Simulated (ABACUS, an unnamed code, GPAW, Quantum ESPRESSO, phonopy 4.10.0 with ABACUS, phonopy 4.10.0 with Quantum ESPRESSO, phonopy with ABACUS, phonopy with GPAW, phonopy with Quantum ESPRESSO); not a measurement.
**LiMgBr3 (Pm-3m): zone-centre modes from displaced atoms**

Aim: the zone-centre modes of LiMgBr3 (Pm-3m) from the forces on displaced atoms, in more than one program.

Calculated with Quantum ESPRESSO 7.5; DFT LDA, plane waves, GBRV ultrasoft pseudopotentials (first level).

Most raw output is cut from this account.

The structure was built from a prototype and need not be the compound's stable phase.

### Step 1. The starting structure

The structure is cubic, space group Pm-3m (No. 221). Conventional cell: a = 5.253 Å, b = 5.253 Å, c = 5.253 Å, α = 90.00°, β = 90.00°, γ = 90.00°. Li has 12 Br at 3.71 Å nearest. Nearest to Mg lie 6 Br at 2.63 Å. Nearest to Br lie 2 Mg at 2.63 Å. Farther neighbours and most contacts between anions are not listed.

### Step 2. A probe with smearing

A cheap run with smearing and empty bands tells whether the crystal has a gap, which sets the smearing width and the k meshes later on.

This step: DFT LDA, scalar-relativistic, plane waves, PAW; PAW set soft_1 (unnamed code).

Input file input.yaml:

```yaml
crystal:
  lattice:
    - [5.2528, 0.0, 0.0]
    - [0.0, 5.2528, 0.0]
    - [0.0, 0.0, 5.2528]
  atoms:
    - { symbol: Li, position: [0.0, 0.0, 0.0] }
    - { symbol: Mg, position: [0.5, 0.5, 0.5] }
    - { symbol: Br, position: [0.5, 0.5, 0.0] }
    - { symbol: Br, position: [0.5, 0.0, 0.5] }
    - { symbol: Br, position: [0.0, 0.5, 0.5] }
kpoints:
  mp_grid: { grid: [4, 4, 4] }
hamiltonian:
  xc: lda
  pseudopotentials: { kind: paw, paw: { folder: soft_1 }, xc_functional: pbe }
scf:
  occupations: { method: gaussian, width: 0.1 }
output:
  forces: true
  stress: true
  eigenvalues: true
```

Run with:

```sh
$ dft run input.yaml --threads 2 --pin off --max-ram 5120MiB --backend cpu --events-out ev --progress --plain --runs-dir out
```

The job ended after 0.89 s (2 threads of Intel Xeon Platinum 8488C (Sapphire Rapids), shared host; peak memory 0.4 GiB; 1.6 s of CPU time).

Worked out from the results:

```
pressure          : -1.800 GPa
gap on the k-mesh : 2.612 eV
volume per atom   : 28.99 Å³
```

A gap of 2.6 eV opens on this mesh, so the crystal is taken as an insulator; the start stands at -1.8 GPa.

### Step 3. The level's own cell, Quantum ESPRESSO LDA

A level has its own equilibrium cell, which is sought here; levels that aren't relaxed below take the first one's cell. Plane waves with GBRV ultrasoft potentials: the basis doesn't move with the atoms and converges with the cutoff.

This step: DFT LDA, plane waves, GBRV ultrasoft pseudopotentials (Quantum ESPRESSO 7.5).

Input file relax.py:

```python
import os
import numpy as np
from ase.io import read, write
from ase.calculators.espresso import Espresso, EspressoProfile
from ase.constraints import FixSymmetry
from ase.optimize import BFGS
from ase.filters import FrechetCellFilter

def calculator(label):
    return Espresso(profile=EspressoProfile(command='mpirun -n 2 pw.x -nk 2', pseudo_dir=os.path.abspath('pseudo')), directory=label,
                    pseudopotentials={'Li': 'Li.upf', 'Mg': 'Mg.upf', 'Br': 'Br.upf'}, kpts=(4, 4, 4),
                    input_data=dict(ecutwfc=61.0, ecutrho=366.0, occupations='smearing', smearing='gaussian', degauss=0.002, conv_thr=1e-10,
                                    mixing_beta=0.7, electron_maxstep=200, tprnfor=True, tstress=True))

atoms = read('POSCAR')
atoms.set_constraint(FixSymmetry(atoms, symprec=1e-3))
atoms.calc = calculator('relax')
opt = BFGS(FrechetCellFilter(atoms), trajectory='relax.traj')
if not opt.run(fmax=0.002, steps=80):
    raise RuntimeError('relaxation not converged')
print('cell', atoms.cell.cellpar().round(4), 'volume per atom', round(atoms.get_volume() / len(atoms), 4))
```

Input file POSCAR:

```
Li Mg Br
 1.0000000000000000
     5.2527999999999997    0.0000000000000000    0.0000000000000000
     0.0000000000000000    5.2527999999999997    0.0000000000000000
     0.0000000000000000    0.0000000000000000    5.2527999999999997
 Li  Mg  Br 
   1   1   3
Direct
  0.0000000000000000  0.0000000000000000  0.0000000000000000
  0.4999999999999999  0.4999999999999999  0.4999999999999999
  0.4999999999999999  0.4999999999999999  0.0000000000000000
  0.4999999999999999  0.0000000000000000  0.4999999999999999
  0.0000000000000000  0.4999999999999999  0.4999999999999999
```

Run with:

```sh
$ python relax.py
```

Relaxation path:

| step | energy less that of the first step (eV) | volume (Å³) |
| --- | --- | --- |
| 1 | 0.0000 | 144.93 |
| 2 | -0.0045 | 144.53 |
| 3 | -0.0538 | 134.81 |
| 4 | -0.0545 | 135.75 |
| 5 | -0.0545 | 135.68 |

| conventional cell, symmetrised | before | after | change |
| --- | --- | --- | --- |
| a (Å) | 5.253 | 5.139 | -2.2 % |
| b (Å) | 5.253 | 5.139 | -2.2 % |
| c (Å) | 5.253 | 5.139 | -2.2 % |
| volume (Å³/atom) | 28.99 | 27.14 | -6.4 % |

Final coordinates:

```xyz
5
Lattice="5.1385 0.0000 0.0000 0.0000 5.1385 0.0000 0.0000 0.0000 5.1385" Properties=species:S:1:pos:R:3 pbc="T T T"
Li    0.0000    0.0000    0.0000
Mg    2.5693    2.5693    2.5693
Br    2.5693    2.5693    0.0000
Br    2.5693    0.0000    2.5693
Br    0.0000    2.5693    2.5693
```

Numbers from this step:

* volume per atom: 27.14 Å³

The cutoff is raised for this step, since the stress converges more slowly than the forces and a low one would shrink the cell.

### Step 4. Displaced cells, Quantum ESPRESSO LDA (own cell)

At the zone centre all cells move alike, so single atoms of the unit cell are moved, by 0.02 Å along the few directions that symmetry leaves unlike.

Input file forces.py:

```python
import os
import numpy as np
from ase.io import read, write
from ase.calculators.espresso import Espresso, EspressoProfile
from glob import glob

def calculator(label):
    return Espresso(profile=EspressoProfile(command='mpirun -n 2 pw.x -nk 2', pseudo_dir=os.path.abspath('pseudo')), directory=label,
                    pseudopotentials={'Li': 'Li.upf', 'Mg': 'Mg.upf', 'Br': 'Br.upf'}, kpts=(4, 4, 4),
                    input_data=dict(ecutwfc=45.0, ecutrho=270.0, occupations='smearing', smearing='gaussian', degauss=0.002, conv_thr=1e-10,
                                    mixing_beta=0.7, electron_maxstep=200, tprnfor=True, tstress=False))

forces = []
for name in sorted(glob('POSCAR-*')):
    atoms = read(name, format='vasp')
    atoms.calc = calculator(name.replace('POSCAR', 'disp'))
    forces.append(atoms.get_forces())
    print(name, 'energy', round(atoms.get_potential_energy(), 6), 'eV  largest force', round(float(abs(forces[-1]).max()), 5), 'eV/A', flush=True)
np.save('forces.npy', np.array(forces))
```

Input file POSCAR:

```
Li Mg Br
 1.0000000000000000
     5.1385314999999991    0.0000000000000000    0.0000000000000000
     0.0000000000000000    5.1385314999999991    0.0000000000000000
     0.0000000000000000    0.0000000000000000    5.1385314999999991
 Li  Mg  Br 
   1   1   3
Direct
  0.0000000000000000  0.0000000000000000  0.0000000000000000
  0.5000000000000000  0.5000000000000000  0.5000000000000000
  0.5000000000000000  0.5000000000000000  0.0000000000000000
  0.5000000000000000  0.0000000000000000  0.5000000000000000
  0.0000000000000000  0.5000000000000000  0.5000000000000000
```

Input file displace.py:

```python
import phonopy
from phonopy.interface.calculator import read_crystal_structure, write_supercells_with_displacements

cell, info = read_crystal_structure('POSCAR', interface_mode='vasp')
ph = phonopy.Phonopy(cell, supercell_matrix=[1, 1, 1], primitive_matrix='P')
ph.generate_displacements(distance=0.02)
write_supercells_with_displacements('vasp', ph.supercell, ph.supercells_with_displacements)
ph.save('phonopy_disp.yaml')
print(len(ph.supercells_with_displacements), 'displaced supercells of', len(ph.supercell), 'atoms')
```

Run with:

```sh
$ python displace.py
$ python forces.py
```

The largest force components lie between 0.016 and 0.11 eV/Å. The forces are taken at 45 Ry, well under the cutoff of the relaxation, so they carry a larger basis error.

### Step 5. Force constants by phonopy, Quantum ESPRESSO LDA (own cell)

Forces over shifts give the constants, symmetry fills in the rest, and the drift of the forces is removed so that the acoustic modes vanish at Γ.

Input file phonons.py:

```python
import numpy as np
import phonopy

ph = phonopy.load('phonopy_disp.yaml', produce_fc=False, is_nac=False)
f = np.load('forces.npy')
ph.forces = f - f.mean(axis=1, keepdims=True)
ph.produce_force_constants()
ph.symmetrize_force_constants()
ph.run_qpoints([[0, 0, 0]])
print('THz', np.round(ph.qpoints.frequencies[0], 3))
ph.set_irreps([0, 0, 0], degeneracy_tolerance=0.05)
ph.show_irreps()
```

Run with:

```sh
$ python phonons.py
```

Worked out from the results:

```
highest optical zone-centre mode (no LO-TO term) : 256.8 cm⁻¹
lowest optical zone-centre mode                  : -179.2 cm⁻¹
```

No LO-TO term; unit eigenvectors of the mass-weighted matrix. Modes at Γ, with each element's share of the kinetic energy (negative means imaginary):

| mode | frequency (cm⁻¹) | symmetry | Li % | Mg % | Br % |
| --- | --- | --- | --- | --- | --- |
| 1 | -179.2 | T1u | 95 | 0 | 5 |
| 2 | -179.2 | T1u | 95 | 0 | 5 |
| 3 | -179.2 | T1u | 95 | 0 | 5 |
| 4 | -17.5 | T2u | 0 | 0 | 100 |
| 5 | -17.5 | T2u | 0 | 0 | 100 |
| 6 | -17.5 | T2u | 0 | 0 | 100 |
| 7 | 0.0 | T1u | 3 | 9 | 88 |
| 8 | 0.0 | T1u | 3 | 9 | 88 |
| 9 | 0.0 | T1u | 3 | 9 | 88 |
| 10 | 82.6 | T1u | 2 | 27 | 70 |
| 11 | 82.6 | T1u | 2 | 27 | 70 |
| 12 | 82.6 | T1u | 2 | 27 | 70 |
| 13 | 256.8 | T1u | 0 | 64 | 36 |
| 14 | 256.8 | T1u | 0 | 64 | 36 |
| 15 | 256.8 | T1u | 0 | 64 | 36 |

Displacements in mode 3 (-179.2 cm⁻¹), the largest set to 1:
```
Li1  0.00  0.01  1.00
Mg2  0.00  0.00  0.02
Br3  0.00  0.00  0.00
Br4  0.00  0.00 -0.05
Br5  0.00  0.00 -0.05
```

Displacements in mode 11 (82.6 cm⁻¹), the largest set to 1:
```
Li1  0.00 -0.22 -0.54
Mg2  0.00  0.41  1.00
Br3  0.00 -0.18  0.63
Br4  0.00  0.26 -0.44
Br5  0.00 -0.18 -0.44
```

The lowest optical mode at Γ is imaginary, 179i cm⁻¹.

### Step 6. Relaxing the cell, ABACUS LDA

A level has its own equilibrium cell, which is sought here; levels that aren't relaxed below take the first one's cell. Plane waves with PseudoDojo NC potentials: the basis doesn't move with the atoms and converges with the cutoff.

This step: DFT LDA, scalar-relativistic, plane waves, PseudoDojo norm-conserving pseudopotentials (ABACUS 3.10.1).

Input file relax.py:

```python
import os
import numpy as np
from ase.io import read, write
import re
import subprocess
from ase.calculators.calculator import Calculator, all_changes
from ase.data import atomic_masses, atomic_numbers
from ase.units import Bohr, GPa
from ase.constraints import FixSymmetry
from ase.optimize import BFGS
from ase.filters import FrechetCellFilter

INPUT = """INPUT_PARAMETERS
calculation scf
basis_type pw
dft_functional lda
ecutwfc 88.0
pseudo_dir ../pseudo
smearing_method gauss
smearing_sigma 0.002
scf_thr 1e-10
scf_nmax 200
mixing_type broyden
mixing_beta 0.5
symmetry 1
cal_force 1
cal_stress 1
"""
KPT = "K_POINTS\n0\nGamma\n4 4 4 0 0 0\n"


class Abacus(Calculator):
    implemented_properties = ['energy', 'free_energy', 'forces', 'stress']

    def calculate(self, atoms=None, properties=None, system_changes=all_changes):
        super().calculate(atoms, properties, system_changes)
        a, d = self.atoms, self.directory
        elements = list(dict.fromkeys(a.symbols))
        stru = 'ATOMIC_SPECIES\n' + ''.join(f'{e} {atomic_masses[atomic_numbers[e]]:.4f} {e}.upf\n' for e in elements)
        stru += f'\nLATTICE_CONSTANT\n{1 / Bohr:.10f}\n\nLATTICE_VECTORS\n' + ''.join('%.10f %.10f %.10f\n' % tuple(v) for v in a.cell)
        stru += '\nATOMIC_POSITIONS\nDirect\n'
        for e in elements:
            x = a.get_scaled_positions(wrap=False)[a.symbols == e]
            stru += f'\n{e}\n0.0\n{len(x)}\n' + ''.join('%.10f %.10f %.10f 1 1 1\n' % tuple(v) for v in x)
        os.makedirs(d, exist_ok=True)
        for name, text in (('INPUT', INPUT), ('KPT', KPT), ('STRU', stru)):
            open(f'{d}/{name}', 'w').write(text)
        subprocess.run('abacus > abacus.out', shell=True, cwd=d, check=True)
        log = open(f'{d}/OUT.ABACUS/running_scf.log').read()
        if 'convergence has not been achieved' in log:
            raise RuntimeError('SCF not converged')
        rows = lambda head, n, k: np.array([l.split()[-3:] for l in log.split(head)[-1].split('\n') if len(l.split()) == k and re.search(r'\d\.\d', l)][:n], float)
        self.results['energy'] = self.results['free_energy'] = float(re.findall(r'!FINAL_ETOT_IS\s+(\S+)', log)[-1])
        self.results['forces'] = rows('TOTAL-FORCE (eV/Angstrom)', len(a), 4)
        if 'TOTAL-STRESS' in log:
            self.results['stress'] = -rows('TOTAL-STRESS (KBAR)', 3, 3).flat[[0, 4, 8, 5, 2, 1]] * 0.1 * GPa


def calculator(label):
    return Abacus(directory=label)

atoms = read('POSCAR')
atoms.set_constraint(FixSymmetry(atoms, symprec=1e-3))
atoms.calc = calculator('relax')
opt = BFGS(FrechetCellFilter(atoms), trajectory='relax.traj')
if not opt.run(fmax=0.002, steps=80):
    raise RuntimeError('relaxation not converged')
print('cell', atoms.cell.cellpar().round(4), 'volume per atom', round(atoms.get_volume() / len(atoms), 4))
```

POSCAR is that of step 4.

Run with:

```sh
$ OMP_NUM_THREADS=2 python relax.py
```

No atom moved by 0.005 Å in the relaxation.

Numbers from this step:

* volume per atom: 27.15 Å³

Its volume is 0.1 % above that of the first level. The cutoff is raised for this step, since the stress converges more slowly than the forces and a low one would shrink the cell.

### Step 7. Forces on displaced atoms, ABACUS LDA (own cell)

Input file forces.py:

```python
import os
import numpy as np
from ase.io import read, write
import re
import subprocess
from ase.calculators.calculator import Calculator, all_changes
from ase.data import atomic_masses, atomic_numbers
from ase.units import Bohr, GPa
from glob import glob

INPUT = """INPUT_PARAMETERS
calculation scf
basis_type pw
dft_functional lda
ecutwfc 76.0
pseudo_dir ../pseudo
smearing_method gauss
smearing_sigma 0.002
scf_thr 1e-10
scf_nmax 200
mixing_type broyden
mixing_beta 0.5
symmetry 1
cal_force 1
cal_stress 0
"""
KPT = "K_POINTS\n0\nGamma\n4 4 4 0 0 0\n"


class Abacus(Calculator):
    implemented_properties = ['energy', 'free_energy', 'forces', 'stress']

    def calculate(self, atoms=None, properties=None, system_changes=all_changes):
        super().calculate(atoms, properties, system_changes)
        a, d = self.atoms, self.directory
        elements = list(dict.fromkeys(a.symbols))
        stru = 'ATOMIC_SPECIES\n' + ''.join(f'{e} {atomic_masses[atomic_numbers[e]]:.4f} {e}.upf\n' for e in elements)
        stru += f'\nLATTICE_CONSTANT\n{1 / Bohr:.10f}\n\nLATTICE_VECTORS\n' + ''.join('%.10f %.10f %.10f\n' % tuple(v) for v in a.cell)
        stru += '\nATOMIC_POSITIONS\nDirect\n'
        for e in elements:
            x = a.get_scaled_positions(wrap=False)[a.symbols == e]
            stru += f'\n{e}\n0.0\n{len(x)}\n' + ''.join('%.10f %.10f %.10f 1 1 1\n' % tuple(v) for v in x)
        os.makedirs(d, exist_ok=True)
        for name, text in (('INPUT', INPUT), ('KPT', KPT), ('STRU', stru)):
            open(f'{d}/{name}', 'w').write(text)
        subprocess.run('abacus > abacus.out', shell=True, cwd=d, check=True)
        log = open(f'{d}/OUT.ABACUS/running_scf.log').read()
        if 'convergence has not been achieved' in log:
            raise RuntimeError('SCF not converged')
        rows = lambda head, n, k: np.array([l.split()[-3:] for l in log.split(head)[-1].split('\n') if len(l.split()) == k and re.search(r'\d\.\d', l)][:n], float)
        self.results['energy'] = self.results['free_energy'] = float(re.findall(r'!FINAL_ETOT_IS\s+(\S+)', log)[-1])
        self.results['forces'] = rows('TOTAL-FORCE (eV/Angstrom)', len(a), 4)
        if 'TOTAL-STRESS' in log:
            self.results['stress'] = -rows('TOTAL-STRESS (KBAR)', 3, 3).flat[[0, 4, 8, 5, 2, 1]] * 0.1 * GPa


def calculator(label):
    return Abacus(directory=label)

forces = []
for name in sorted(glob('POSCAR-*')):
    atoms = read(name, format='vasp')
    atoms.calc = calculator(name.replace('POSCAR', 'disp'))
    forces.append(atoms.get_forces())
    print(name, 'energy', round(atoms.get_potential_energy(), 6), 'eV  largest force', round(float(abs(forces[-1]).max()), 5), 'eV/A', flush=True)
np.save('forces.npy', np.array(forces))
```

Input file POSCAR:

```
Li Mg Br
 1.0000000000000000
     5.1396411000000013    0.0000000000000000    0.0000000000000000
     0.0000000000000000    5.1396411000000013    0.0000000000000000
     0.0000000000000000    0.0000000000000000    5.1396411000000013
 Li  Mg  Br 
   1   1   3
Direct
  0.0000000000000000  0.0000000000000000  0.0000000000000000
  0.4999999999999999  0.4999999999999999  0.4999999999999999
  0.4999999999999999  0.4999999999999999  0.0000000000000000
  0.4999999999999999  0.0000000000000000  0.4999999999999999
  0.0000000000000000  0.4999999999999999  0.4999999999999999
```

displace.py is that of step 4.

Run with:

```sh
$ python displace.py
$ OMP_NUM_THREADS=2 python forces.py
```

Numbers from this step:

* net force left over, by displaced cell: 0, 0, 0 eV/Å

The largest force components lie between 0.016 and 0.11 eV/Å.

### Step 8. Force constants by phonopy, ABACUS LDA (own cell)

phonons.py is that of step 5.

Run with:

```sh
$ python phonons.py
```

Worked out from the results:

| Item | Value |
| --- | --- |
| highest optical zone-centre mode (no LO-TO term) | 257.4 cm⁻¹ |

No LO-TO term; unit eigenvectors of the mass-weighted matrix. The modes at Γ (shares of kinetic energy by element, %) (negative means imaginary):

| mode | frequency (cm⁻¹) | symmetry | Li % | Mg % | Br % |
| --- | --- | --- | --- | --- | --- |
| 1 | -179.2 | T1u | 95 | 0 | 5 |
| 2 | -179.2 | T1u | 95 | 0 | 5 |
| 3 | -179.2 | T1u | 95 | 0 | 5 |
| 4 | -17.7 | T2u | 0 | 0 | 100 |
| 5 | -17.7 | T2u | 0 | 0 | 100 |
| 6 | -17.7 | T2u | 0 | 0 | 100 |
| 7 | 0.0 | T1u | 3 | 9 | 88 |
| 8 | 0.0 | T1u | 3 | 9 | 88 |
| 9 | 0.0 | T1u | 3 | 9 | 88 |
| 10 | 83.5 | T1u | 2 | 27 | 71 |
| 11 | 83.5 | T1u | 2 | 27 | 71 |
| 12 | 83.5 | T1u | 2 | 27 | 71 |
| 13 | 257.4 | T1u | 0 | 64 | 36 |
| 14 | 257.4 | T1u | 0 | 64 | 36 |
| 15 | 257.4 | T1u | 0 | 64 | 36 |

The highest optical mode goes from 256.8 cm⁻¹ in the first level to 257.4 cm⁻¹, in a cell 0.1 % larger.

### Step 9. The two compared: Quantum ESPRESSO LDA GBRV ultrasoft 45 (own cell) and ABACUS LDA PseudoDojo 76 (own cell)

Modes are matched by rank at each shared wavevector, so modes of unlike symmetry can be paired where their order differs.

Numbers from this step:

```
root-mean-square difference : 0.56 cm⁻¹
largest difference          : 0.89 cm⁻¹
```

Mode numbers are those of the first run; the acoustic modes at Γ are left out. Frequencies side by side, by row:

| q (reciprocal lattice) | mode | Quantum ESPRESSO LDA GBRV ultrasoft 45 (own cell) (cm⁻¹) | ABACUS LDA PseudoDojo 76 (own cell) (cm⁻¹) |
| --- | --- | --- | --- |
| 0 0 0 | 1 | -179.2 | -179.2 |
| 0 0 0 | 2 | -179.2 | -179.2 |
| 0 0 0 | 3 | -179.2 | -179.2 |
| 0 0 0 | 4 | -17.49 | -17.71 |
| 0 0 0 | 5 | -17.49 | -17.71 |
| 0 0 0 | 6 | -17.49 | -17.71 |
| 0 0 0 | 10 | 82.58 | 83.47 |
| 0 0 0 | 11 | 82.58 | 83.47 |
| 0 0 0 | 12 | 82.58 | 83.47 |
| 0 0 0 | 13 | 256.8 | 257.4 |
| 0 0 0 | 14 | 256.8 | 257.4 |
| 0 0 0 | 15 | 256.8 | 257.4 |

The largest difference on the solved modes is 0.89 cm⁻¹, 0.35 % of the first level's highest frequency.

(Continued in part 2 of 2.)

[Host names and launcher messages were left out of these logs when they were recorded.]

[Logs are printed without paths, hosts, clocks, repeated set-up lines and the standing remarks that a program may print on its own settings, such as how far it seeks lower states.]

[Hosts, paths, dates, database ids (printed as entryN), source tags and the programs' standing remarks are cut or masked in the printed files.]
